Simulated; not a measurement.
Computed results, one entry a study.

```
Phonons of LiW in the B2 ordering
1.0
     2.94816    0.00000    0.00000
     0.00000    2.94816    0.00000
     0.00000    0.00000    2.94816
Li W
1 1
Direct
  0.00000 0.00000 0.00000
  0.50000 0.50000 0.50000
# method: DFT PBEsol, scalar-relativistic, plane waves, PAW
# program: unnamed code
# settings of one run: cutoff 420 eV, 8×8×8 k-mesh, Methfessel-Paxton occupations, smearing width 0.2 eV, 2×2×2 q-mesh
# cost: 6 runs, 24 s in all on 4 threads of Intel Xeon Platinum 8488C (Sapphire Rapids), shared host (the runs of this entry)
# notes: The structure was built from a prototype and need not be the compound’s stable phase. The program’s warnings: vibrations at or below zero. No spin–orbit coupling, which matters for W. The structure is a hand-built model. The structure was built by hand as an ordered model, and its stability against other phases was not tested.
# phonon run of the rows without a label of their own: PBEsol, q 2×2×2, k 8×8×8
# softest mode on the q mesh: -132 cm⁻¹ at q = (0, 0.5, 0.5)
# highest frequency, solved or plainly interpolated: 561 cm⁻¹
```

[Logs are printed without paths, hosts, clocks, repeated set-up lines and the standing remarks that a program may print on its own settings, such as how far it seeks lower states.]

[Hosts, paths, dates, database ids (printed as entryN), source tags and the programs' standing remarks are cut or masked in the printed files.]
